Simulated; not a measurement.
Entries from a set of simulations; values are calculated unless marked as measured.

```
Stack of 1T-HfS2 under 1T-ZrS2, upper layer turned by 180° in a perpendicular fi
1.0
     3.62809    0.00000    0.00000
    -1.81404    3.14202    0.00000
     0.00000    0.00000   26.76031
S Hf Zr
4 1 1
Direct
  0.66667 0.33333 0.33632
  0.33333 0.66667 0.44460
  0.66667 0.33333 0.55415
  0.00000 0.00000 0.66368
  0.00000 0.00000 0.39053
  0.33333 0.66667 0.60884
# method: plane-wave DFT, PBE-D3(BJ), built-in PAW (and 4 further levels or steps)
# program: unnamed code
# settings of one run: cutoff 420 eV, 18×18×1 k-mesh, smearing width 0.02585 eV, 2 layers, stack of 1T-HfS2 under 1T-ZrS2, upper layer turned by 180°
# cost: 10 runs, 8.1 min in all on 4 threads of Arm Neoverse V1, shared host (the runs of this entry)
# notes: The program’s warnings: xc potential rough in thin density. Semilocal functionals give gaps that are too small, and excitons are not included. The field series itself is without spin-orbit coupling.
# gap without field: 0.996 eV
# ionisation energy, upper face: 6.34 eV
# electron affinity, upper face: 5.34 eV
# step between the vacuum levels: -0.0211 eV
# equivalent conductor thickness, atoms held: 9.48 Å
# largest split over 2k that stays linear in k at 0 V/Å: 0.0283 eV Å
# largest split over 2k that stays linear in k at 0.2 V/Å: 0.0383 eV Å
```

[Logs are printed without paths, hosts, clocks, repeated set-up lines and the standing remarks that a program may print on its own settings, such as how far it seeks lower states.]

[Hosts, paths, dates, database ids (printed as entryN), source tags and the programs' standing remarks are cut or masked in the printed files.]

[Maps of the electrostatic potential energy from the program leave out the sawtooth potential of an applied field or a dipole correction, so their vacuum need not be flat; planar profiles and work functions include it.]
